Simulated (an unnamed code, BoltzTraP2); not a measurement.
**Strain and the band edges of NaCuH2 (invented, alpha-NaFeO2 type)**

Wanted: volume and shear deformation potentials of NaCuH2 (invented, alpha-NaFeO2 type), with elastic constants from the same runs. The cell was relaxed beforehand at this level; its volume lies 18.6 % under that of the starting entry.

Calculated with the unnamed code; DFT PBE, scalar-relativistic, plane waves, PAW.

This is a report of a sequence of runs, with most program output left out.

## Step 1: The starting structure

Symmetry: R-3m, No. 166, trigonal system. The conventional cell has a = 2.996 Å, b = 2.996 Å, c = 15.190 Å, α = 90.00°, β = 90.00°, γ = 120.00°. Nearest to Na lie 6 H at 2.36 Å. Nearest to Cu lie 6 H at 1.97 Å. Nearest to H lie 3 Cu at 1.97 Å and 3 Na at 2.36 Å. Farther neighbours are not listed.

## Step 2: Tight relaxation

The runs that follow take small differences, which need a base closer to rest than an ordinary relaxation gives.

The input, input.yaml:

```yaml
crystal:
  lattice:
    - [1.4980296736, 0.8648878353, 5.0633548317]
    - [-1.4980296736, 0.8648878353, 5.0633548317]
    - [0.0, -1.7297756706, 5.0633548317]
  atoms:
    - { symbol: Na, position: [1.0, 0.0, 0.0] }
    - { symbol: Cu, position: [0.5, 0.5, 0.5] }
    - { symbol: H, position: [0.2280738429, 0.2280738429, 0.2280738429] }
    - { symbol: H, position: [0.7719261571, 0.7719261571, 0.7719261571] }
kpoints:
  mp_grid: { grid: [12, 12, 12] }
hamiltonian:
  xc: pbe
scf:
  occupations: { method: fixed }
output:
  forces: true
  stress: true
  eigenvalues: true
relax:
  adjacent_minimum: "off"
  f_tol: 0.001
  max_steps: 60
  cell: { stress_tol: 0.01 }
```

Launch:

```console
$ dft run input.yaml --threads 2 --pin off --max-ram 5120MiB --backend cpu --events-out ev --progress --plain --runs-dir out
```

Elapsed: 12 s, on 2 threads of Arm Neoverse V2, shared host; peak memory 0.42 GiB.

Little changed from the start: no atom moved by 0.005 Å and no cell edge by 0.1 %.

This step gave:

* free energy: -8142.7415 eV
* pressure: -0.003549 GPa
* energy per atom: -2035.6854 eV
* volume per atom: 9.842 Å³
* VBM k: 0, 0.25, -0.25
* CBM k: 0, 0, 0
* gap on the ground-state mesh: 1.243 eV
* direct gap on the ground-state mesh: 1.624 eV

## Step 3: Curvature at the band edges

The curvature is taken from levels at small steps around each extremum, in 13 directions and at two step lengths.

The input, input.yaml:

```yaml
crystal:
  lattice:
    - [1.4979782077, 0.8648581214, 5.0647812235]
    - [-1.4979782077, 0.8648581214, 5.0647812235]
    - [0.0, -1.7297162429, 5.0647812235]
  atoms:
    - { symbol: Na, position: [1.0, 0.0, 0.0] }
    - { symbol: Cu, position: [0.5, 0.5, 0.5] }
    - { symbol: H, position: [0.2280021787, 0.2280021787, 0.2280021787] }
    - { symbol: H, position: [0.7719978213, 0.7719978213, 0.7719978213] }
kpoints:
  mp_grid: { grid: [12, 12, 12] }
hamiltonian:
  xc: pbe
scf:
  occupations: { method: gaussian, width: 0.01 }
  n_extra_bands: 10
output:
  eigenvalues: true
  eigenstates:
    kpoints:
      - [0.149579504, -0.399203991, -0.399203991]
      - [0.151486789, -0.401111276, -0.399203991]
      - [0.150680675, -0.39810282, -0.401406334]
      - [0.156028184, -0.392755311, -0.392755311]
      - [0.151706804, -0.399773999, -0.400761283]
      - [0.150149512, -0.401331291, -0.397646699]
      - [0.155488063, -0.39599274, -0.394644086]
      - [0.146368253, -0.40511255, -0.403763896]
      [... 204 more points cut here ...]
checkpoint:
  read: start.run
  write: ck
  compress: false
  write_wavefunctions: false
  write_every: 100000
```

Wall time 6 s (2 threads); peak memory 0.41 GiB; 12 s of CPU time.

Numbers from this step:

* gap: 1.197 eV
* least direct gap at the extrema: 1.655 eV

Principal masses from central differences at 0.008 and 0.03 1/Å; none where several bands meet, where no mass tensor could be fitted or where the gap at the point is too small for a parabola. Band extrema:

| band | point | k1 | k2 | k3 | valleys in the zone | degeneracy | E - E_VBM (eV) | direct gap there (eV) | m1 (m_e) | m2 (m_e) | m3 (m_e) | DOS mass of one valley (m_e) | conductivity mass (m_e) | non-parabolicity (1/eV) |
| --- | --- | --- | --- | --- | --- | --- | --- | --- | --- | --- | --- | --- | --- | --- |
| conduction | (0.15,0.6,0.6) | 0.1496 | -0.3992 | -0.3992 | 6 | 1 | 1.212 | 1.655 | 0.17 | 0.821 | 1.46 | 0.588 | 0.385 | - |
| conduction | Γ | 0 | 0 | 0 | 1 | 1 | 1.237 | 3.441 | 0.283 | 1.34 | 1.34 | 0.799 | 0.598 | - |
| conduction | (0,-0.65,-0.35) | 0 | 0.3494 | -0.3494 | 6 | 1 | 1.197 | 1.682 | 0.256 | 0.384 | 8.09 | 0.926 | 0.452 | - |
| valence | Γ-S_0 0.75 | -9.00e-4 | 0.2557 | -0.2567 | 6 | 1 | 0 | 2.475 | 0.401 | 0.583 | 4.17 | 0.992 | 0.675 | - |

The refined gap is 1.197 eV, 46 meV under the value on the ground-state mesh, which misses an extremum.

## Step 4: Strained cell: uniform, +0.5 %

Uniform scaling of the cell gives the volume potentials and the stiffness against it.

The cell differs from the one that the last finished run ended in (a 5.352 → 5.379 Å, b 5.352 → 5.379 Å, c 5.352 → 5.379 Å).

The input, input.yaml:

```yaml
crystal:
  lattice:
    - [1.5054680987, 0.869182412, 5.0901051296]
    - [-1.5054680987, 0.869182412, 5.0901051296]
    - [0.0, -1.7383648241, 5.0901051296]
  atoms:
    - { symbol: Na, position: [1.0, 0.0, 0.0] }
    - { symbol: Cu, position: [0.5, 0.5, 0.5] }
    - { symbol: H, position: [0.2280021787, 0.2280021787, 0.2280021787] }
    - { symbol: H, position: [0.7719978213, 0.7719978213, 0.7719978213] }
kpoints:
  mp_grid: { grid: [9, 9, 9] }
hamiltonian:
  xc: pbe
scf:
  occupations: { method: gaussian, width: 0.01 }
  n_extra_bands: 7
output:
  forces: true
  stress: true
  eigenvalues: true
  eigenstates:
    kpoints:
      - [-0.149579504, 0.399203991, 0.399203991]
      - [0.399203991, -0.149579504, 0.399203991]
      - [0.399203991, 0.399203991, -0.149579504]
      - [0.0, 0.0, 0.0]
      - [0.0, -0.349395337, 0.349395337]
      - [-0.349395337, 0.0, 0.349395337]
      - [-0.349395337, 0.349395337, 0.0]
      - [0.000875649, -0.255722016, 0.256674629]
      - [0.000875649, 0.256674629, -0.255722016]
      - [-0.255722016, 0.000875649, 0.256674629]
      - [0.256674629, 0.000875649, -0.255722016]
      - [-0.255722016, 0.256674629, 0.000875649]
      - [0.256674629, -0.255722016, 0.000875649]
  write_potential: true
  volumetric_format: npy
relax:
  adjacent_minimum: "off"
  f_tol: 0.002
  max_steps: 30
```

Run time: 5.5 s. Hardware: 2 threads; peak memory 0.37 GiB; 11 s of CPU time.

Hardly anything moved in the relaxation; the energy changed by under 0.2 meV an atom.

From the run's Fermi level; bands 1 to 15 are filled. Levels at the listed points:

| k1 | k2 | k3 | band 13 (eV) | band 14 (eV) | band 15 (eV) | band 16 (eV) | band 17 (eV) | band 18 (eV) |
| --- | --- | --- | --- | --- | --- | --- | --- | --- |
| -0.1496 | 0.3992 | 0.3992 | -2.876 | -2.375 | -0.9984 | 0.6468 | 2.171 | 7.75 |
| 0.3992 | -0.1496 | 0.3992 | -2.876 | -2.375 | -0.9984 | 0.6468 | 2.171 | 7.75 |
| 0.3992 | 0.3992 | -0.1496 | -2.876 | -2.375 | -0.9984 | 0.6468 | 2.171 | 7.75 |
| 0 | 0 | 0 | -3.052 | -2.733 | -2.733 | 0.6575 | 8.741 | 10.38 |
| 0 | -0.3494 | 0.3494 | -2.994 | -1.435 | -1.04 | 0.6192 | 2.547 | 3.915 |
| -0.3494 | 0 | 0.3494 | -2.994 | -1.435 | -1.04 | 0.6192 | 2.547 | 3.915 |
| -0.3494 | 0.3494 | 0 | -2.994 | -1.435 | -1.04 | 0.6192 | 2.547 | 3.915 |
| 9.00e-4 | -0.2557 | 0.2567 | -3.066 | -2.136 | -0.5581 | 1.885 | 2.938 | 3.951 |
| 9.00e-4 | 0.2567 | -0.2557 | -3.066 | -2.136 | -0.5581 | 1.885 | 2.938 | 3.951 |
| -0.2557 | 9.00e-4 | 0.2567 | -3.066 | -2.136 | -0.5581 | 1.885 | 2.938 | 3.951 |
| 0.2567 | 9.00e-4 | -0.2557 | -3.066 | -2.136 | -0.5581 | 1.885 | 2.938 | 3.951 |
| -0.2557 | 0.2567 | 9.00e-4 | -3.066 | -2.136 | -0.5581 | 1.885 | 2.938 | 3.951 |
| 0.2567 | -0.2557 | 9.00e-4 | -3.066 | -2.136 | -0.5581 | 1.885 | 2.938 | 3.951 |

The pressure is -0.81 GPa.

## Step 5: Strained cell: uniform, -0.5 %

The opposite sign, so that central differences cancel the even orders.

The cell differs from the one that the last finished run ended in (a 5.379 → 5.325 Å, b 5.379 → 5.325 Å, c 5.379 → 5.325 Å).

input.yaml: that of step 4 with these lines changed.

```diff
@@ -2,5 +2,5 @@
   lattice:
-    - [1.5054680987, 0.869182412, 5.0901051296]
-    - [-1.5054680987, 0.869182412, 5.0901051296]
-    - [0.0, -1.7383648241, 5.0901051296]
+    - [1.4904883166, 0.8605338308, 5.0394573174]
+    - [-1.4904883166, 0.8605338308, 5.0394573174]
+    - [0.0, -1.7210676617, 5.0394573174]
   atoms:
```

Wall time 5.3 s (2 threads); peak memory 0.36 GiB.

No atom moved by 0.005 Å in the relaxation.

From the run's Fermi level; bands 1 to 15 are filled. Levels at the listed points:

| k1 | k2 | k3 | band 13 (eV) | band 14 (eV) | band 15 (eV) | band 16 (eV) | band 17 (eV) | band 18 (eV) |
| --- | --- | --- | --- | --- | --- | --- | --- | --- |
| -0.1496 | 0.3992 | 0.3992 | -2.955 | -2.434 | -1.018 | 0.6475 | 2.181 | 7.9 |
| 0.3992 | -0.1496 | 0.3992 | -2.955 | -2.434 | -1.018 | 0.6475 | 2.181 | 7.9 |
| 0.3992 | 0.3992 | -0.1496 | -2.955 | -2.434 | -1.018 | 0.6475 | 2.181 | 7.9 |
| 0 | 0 | 0 | -3.144 | -2.805 | -2.805 | 0.687 | 8.933 | 10.61 |
| 0 | -0.3494 | 0.3494 | -3.078 | -1.466 | -1.06 | 0.6455 | 2.553 | 3.959 |
| -0.3494 | 0 | 0.3494 | -3.078 | -1.466 | -1.06 | 0.6455 | 2.553 | 3.959 |
| -0.3494 | 0.3494 | 0 | -3.078 | -1.466 | -1.06 | 0.6455 | 2.553 | 3.959 |
| 9.00e-4 | -0.2557 | 0.2567 | -3.155 | -2.186 | -0.5711 | 1.937 | 2.946 | 3.995 |
| 9.00e-4 | 0.2567 | -0.2557 | -3.155 | -2.186 | -0.5711 | 1.937 | 2.946 | 3.995 |
| -0.2557 | 9.00e-4 | 0.2567 | -3.155 | -2.186 | -0.5711 | 1.937 | 2.946 | 3.995 |
| 0.2567 | 9.00e-4 | -0.2557 | -3.155 | -2.186 | -0.5711 | 1.937 | 2.946 | 3.995 |
| -0.2557 | 0.2567 | 9.00e-4 | -3.155 | -2.186 | -0.5711 | 1.937 | 2.946 | 3.995 |
| 0.2567 | -0.2557 | 9.00e-4 | -3.155 | -2.186 | -0.5711 | 1.937 | 2.946 | 3.995 |

The pressure is 0.86 GPa.

## Step 6: Strained cell: along x, +0.5 %

A stretch along x gives the potentials and stresses for that axis.

input.yaml: that of step 5 with these lines changed.

```diff
@@ -2,5 +2,5 @@
   lattice:
-    - [1.4904883166, 0.8605338308, 5.0394573174]
-    - [-1.4904883166, 0.8605338308, 5.0394573174]
-    - [0.0, -1.7210676617, 5.0394573174]
+    - [1.5054680987, 0.8648581214, 5.0647812235]
+    - [-1.5054680987, 0.8648581214, 5.0647812235]
+    - [0.0, -1.7297162429, 5.0647812235]
   atoms:
```

Wall time 12 s (2 threads); peak memory 0.43 GiB; 24 s of CPU time.

Relaxation path:

| step | energy less that of the first step (eV) | largest force component (eV/Å) |
| --- | --- | --- |
| 1 | 0.0000 | 0.0097 |
| 2 | -0.0001 | 0.0057 |
| 3 | -0.0001 | 0.0008 |

The run keeps the 4 symmetry operations that it works with, so distortions that break them were not tested.

Final coordinates:

```
Na Cu H
1.0
     1.50547    0.86486    5.06478
    -1.50547    0.86486    5.06478
     0.00000   -1.72972    5.06478
Na Cu H
1 1 2
Direct
  0.00000 0.00000 0.00000
  0.50000 0.50000 0.50000
  0.22911 0.22911 0.22543
  0.77089 0.77089 0.77457
```

From the run's Fermi level; bands 1 to 15 are filled. Levels at the listed points:

| k1 | k2 | k3 | band 13 (eV) | band 14 (eV) | band 15 (eV) | band 16 (eV) | band 17 (eV) | band 18 (eV) |
| --- | --- | --- | --- | --- | --- | --- | --- | --- |
| -0.1496 | 0.3992 | 0.3992 | -2.91 | -2.406 | -1.03 | 0.6272 | 2.164 | 7.79 |
| 0.3992 | -0.1496 | 0.3992 | -2.91 | -2.406 | -1.03 | 0.6272 | 2.164 | 7.79 |
| 0.3992 | 0.3992 | -0.1496 | -2.914 | -2.402 | -0.9838 | 0.6511 | 2.178 | 7.862 |
| 0 | 0 | 0 | -3.082 | -2.767 | -2.767 | 0.6826 | 8.777 | 10.45 |
| 0 | -0.3494 | 0.3494 | -3.03 | -1.454 | -1.063 | 0.6084 | 2.533 | 3.926 |
| -0.3494 | 0 | 0.3494 | -3.03 | -1.454 | -1.063 | 0.6084 | 2.533 | 3.926 |
| -0.3494 | 0.3494 | 0 | -3.03 | -1.461 | -1.046 | 0.6105 | 2.554 | 3.912 |
| 9.00e-4 | -0.2557 | 0.2567 | -3.102 | -2.162 | -0.559 | 1.867 | 2.933 | 3.979 |
| 9.00e-4 | 0.2567 | -0.2557 | -3.102 | -2.162 | -0.5588 | 1.867 | 2.934 | 3.979 |
| -0.2557 | 9.00e-4 | 0.2567 | -3.102 | -2.162 | -0.559 | 1.867 | 2.933 | 3.979 |
| 0.2567 | 9.00e-4 | -0.2557 | -3.102 | -2.162 | -0.5588 | 1.867 | 2.934 | 3.979 |
| -0.2557 | 0.2567 | 9.00e-4 | -3.107 | -2.163 | -0.5935 | 1.914 | 2.929 | 3.955 |
| 0.2567 | -0.2557 | 9.00e-4 | -3.107 | -2.163 | -0.5935 | 1.914 | 2.929 | 3.955 |

From the first step to the last the energy fell by 0.000 eV, and the largest move was 0.007 Å (H3 and 1 other atom alike).

## Step 7: Strained cell: along x, -0.5 %

The same strain reversed: the difference of the two runs gives the linear term.

input.yaml: that of step 6 with these lines changed.

```diff
@@ -2,4 +2,4 @@
   lattice:
-    - [1.5054680987, 0.8648581214, 5.0647812235]
-    - [-1.5054680987, 0.8648581214, 5.0647812235]
+    - [1.4904883166, 0.8648581214, 5.0647812235]
+    - [-1.4904883166, 0.8648581214, 5.0647812235]
     - [0.0, -1.7297162429, 5.0647812235]
```

Wall time 12 s (2 threads); peak memory 0.43 GiB; 24 s of CPU time.

The steps of the relaxation:

| step | energy less that of the first step (eV) | largest force component (eV/Å) |
| --- | --- | --- |
| 1 | 0.0000 | 0.0095 |
| 2 | 0.0000 | 0.0056 |
| 3 | -0.0001 | 0.0006 |

Forces are held to the 4 operations that the run works with; a distortion that breaks them can't arise in this run.

Final coordinates:

```cif
data_structure
_symmetry_space_group_name_H-M 'P 1'
_symmetry_Int_Tables_number 1
_cell_length_a 5.3499
_cell_length_b 5.3499
_cell_length_c 5.3520
_cell_angle_alpha 32.472
_cell_angle_beta 32.472
_cell_angle_gamma 32.353
_cell_volume 39.17
loop_
_atom_site_label
_atom_site_type_symbol
_atom_site_fract_x
_atom_site_fract_y
_atom_site_fract_z
_atom_site_occupancy
Na1 Na 0.00000 0.00000 0.00000 1
Cu2 Cu 0.50000 0.50000 0.50000 1
H3 H 0.22693 0.22693 0.23051 1
H4 H 0.77307 0.77307 0.76949 1
```

From the run's Fermi level; bands 1 to 15 are filled. Levels at the listed points:

| k1 | k2 | k3 | band 13 (eV) | band 14 (eV) | band 15 (eV) | band 16 (eV) | band 17 (eV) | band 18 (eV) |
| --- | --- | --- | --- | --- | --- | --- | --- | --- |
| -0.1496 | 0.3992 | 0.3992 | -2.935 | -2.417 | -0.9999 | 0.6537 | 2.175 | 7.844 |
| 0.3992 | -0.1496 | 0.3992 | -2.935 | -2.417 | -0.9999 | 0.6537 | 2.175 | 7.844 |
| 0.3992 | 0.3992 | -0.1496 | -2.931 | -2.421 | -1.046 | 0.6278 | 2.16 | 7.773 |
| 0 | 0 | 0 | -3.11 | -2.786 | -2.785 | 0.6478 | 8.881 | 10.52 |
| 0 | -0.3494 | 0.3494 | -3.055 | -1.461 | -1.05 | 0.6442 | 2.554 | 3.933 |
| -0.3494 | 0 | 0.3494 | -3.055 | -1.461 | -1.05 | 0.6442 | 2.554 | 3.933 |
| -0.3494 | 0.3494 | 0 | -3.055 | -1.454 | -1.068 | 0.6422 | 2.532 | 3.947 |
| 9.00e-4 | -0.2557 | 0.2567 | -3.132 | -2.173 | -0.5843 | 1.94 | 2.936 | 3.954 |
| 9.00e-4 | 0.2567 | -0.2557 | -3.132 | -2.173 | -0.5846 | 1.94 | 2.936 | 3.954 |
| -0.2557 | 9.00e-4 | 0.2567 | -3.132 | -2.173 | -0.5843 | 1.94 | 2.936 | 3.954 |
| 0.2567 | 9.00e-4 | -0.2557 | -3.132 | -2.173 | -0.5846 | 1.94 | 2.936 | 3.954 |
| -0.2557 | 0.2567 | 9.00e-4 | -3.127 | -2.172 | -0.5498 | 1.894 | 2.942 | 3.978 |
| 0.2567 | -0.2557 | 9.00e-4 | -3.127 | -2.172 | -0.5498 | 1.894 | 2.942 | 3.978 |

## Step 8: Strained cell: along z, +0.5 %

A stretch along z gives the potentials and stresses for that axis.

input.yaml: that of step 7 with these lines changed.

```diff
@@ -2,5 +2,5 @@
   lattice:
-    - [1.4904883166, 0.8648581214, 5.0647812235]
-    - [-1.4904883166, 0.8648581214, 5.0647812235]
-    - [0.0, -1.7297162429, 5.0647812235]
+    - [1.4979782077, 0.8648581214, 5.0901051296]
+    - [-1.4979782077, 0.8648581214, 5.0901051296]
+    - [0.0, -1.7297162429, 5.0901051296]
   atoms:
```

Run time: 2.2 s. Hardware: 2 threads; peak memory 0.36 GiB.

From the run's Fermi level; bands 1 to 15 are filled. Levels at the listed points:

| k1 | k2 | k3 | band 13 (eV) | band 14 (eV) | band 15 (eV) | band 16 (eV) | band 17 (eV) | band 18 (eV) |
| --- | --- | --- | --- | --- | --- | --- | --- | --- |
| -0.1496 | 0.3992 | 0.3992 | -2.882 | -2.373 | -0.9831 | 0.6725 | 2.188 | 7.772 |
| 0.3992 | -0.1496 | 0.3992 | -2.882 | -2.373 | -0.9831 | 0.6725 | 2.188 | 7.772 |
| 0.3992 | 0.3992 | -0.1496 | -2.882 | -2.373 | -0.9831 | 0.6725 | 2.188 | 7.772 |
| 0 | 0 | 0 | -3.065 | -2.736 | -2.736 | 0.6388 | 8.861 | 10.47 |
| 0 | -0.3494 | 0.3494 | -3.002 | -1.421 | -1.022 | 0.6695 | 2.57 | 3.947 |
| -0.3494 | 0 | 0.3494 | -3.002 | -1.421 | -1.022 | 0.6695 | 2.57 | 3.947 |
| -0.3494 | 0.3494 | 0 | -3.002 | -1.421 | -1.022 | 0.6695 | 2.57 | 3.947 |
| 9.00e-4 | -0.2557 | 0.2567 | -3.076 | -2.13 | -0.5447 | 1.942 | 2.96 | 3.958 |
| 9.00e-4 | 0.2567 | -0.2557 | -3.076 | -2.13 | -0.5447 | 1.942 | 2.96 | 3.958 |
| -0.2557 | 9.00e-4 | 0.2567 | -3.076 | -2.13 | -0.5447 | 1.942 | 2.96 | 3.958 |
| 0.2567 | 9.00e-4 | -0.2557 | -3.076 | -2.13 | -0.5447 | 1.942 | 2.96 | 3.958 |
| -0.2557 | 0.2567 | 9.00e-4 | -3.076 | -2.13 | -0.5447 | 1.942 | 2.96 | 3.958 |
| 0.2567 | -0.2557 | 9.00e-4 | -3.076 | -2.13 | -0.5447 | 1.942 | 2.96 | 3.958 |

(Part 1 of 2 ends here.)

[Launcher and loader lines and one remark on files are left out of these logs.]

[Logs are printed without paths, hosts, clocks, repeated set-up lines and the standing remarks that a program may print on its own settings, such as how far it seeks lower states.]

[Hosts, paths, dates, database ids (printed as entryN), source tags and the programs' standing remarks are cut or masked in the printed files.]
